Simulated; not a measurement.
# Calculated records

## KLiIBr, from a guessed structure to a relaxed one

Symmetry: P4/mmm, No. 123, tetragonal system. The conventional cell has a = 4.394 Å, b = 4.394 Å, c = 6.632 Å, α = 90.00°, β = 90.00°, γ = 90.00°. Nearest to I lie 4 Li at 3.11 Å and 2 K at 3.32 Å. Nearest to Br lie 4 K at 3.11 Å. K has 4 Br at 3.11 Å and 2 I at 3.32 Å nearest. Nearest to Li lie 4 I at 3.11 Å. Farther neighbours and most contacts between anions are not listed.

```xyz
4
Lattice="4.3945 0.0000 0.0000 0.0000 4.3945 0.0000 0.0000 0.0000 6.6325" Properties=species:S:1:pos:R:3 pbc="T T T"
I     2.1972    2.1972    0.0000
Br    0.0000    0.0000    3.3162
K     2.1972    2.1972    3.3162
Li    0.0000    0.0000    0.0000
```

| Item | Value |
| --- | --- |
| method | DFT, PBEsol, plane-wave PAW, files of the set soft_1, scalar-relativistic, no spin, cell and ions relaxed at zero pressure; PAW set soft_1 (and 1 further level or step) |
| program | unnamed code |
| settings of one run | cutoff 420 eV, 6×6×4 k-mesh, Fermi-Dirac occupations, smearing width 0.05 eV, PAW set soft 1 |
| cost | 2 runs, 12 s in all on 4 threads of Arm Neoverse V1, shared host (the runs of this entry) |
| notes | Spin-orbit coupling is left out, which can matter for elements this heavy. |
| space group, relaxed | P4/mmm |
| conventional cell | a = 4.394, b = 4.394, c = 6.632 Å; α = 90.0°, β = 90.0°, γ = 90.0° |
| volume per atom | 32.02 Å³ (guess 33.10) |

KLiIBr relaxes to P4/mmm with a = 4.394, b = 4.394 and c = 6.632 Å. The guessed volume was 3 % too large.

[Logs are printed without paths, hosts, clocks, repeated set-up lines and the standing remarks that a program may print on its own settings, such as how far it seeks lower states.]

[Hosts, paths, dates, database ids (printed as entryN), source tags and the programs' standing remarks are cut or masked in the printed files.]
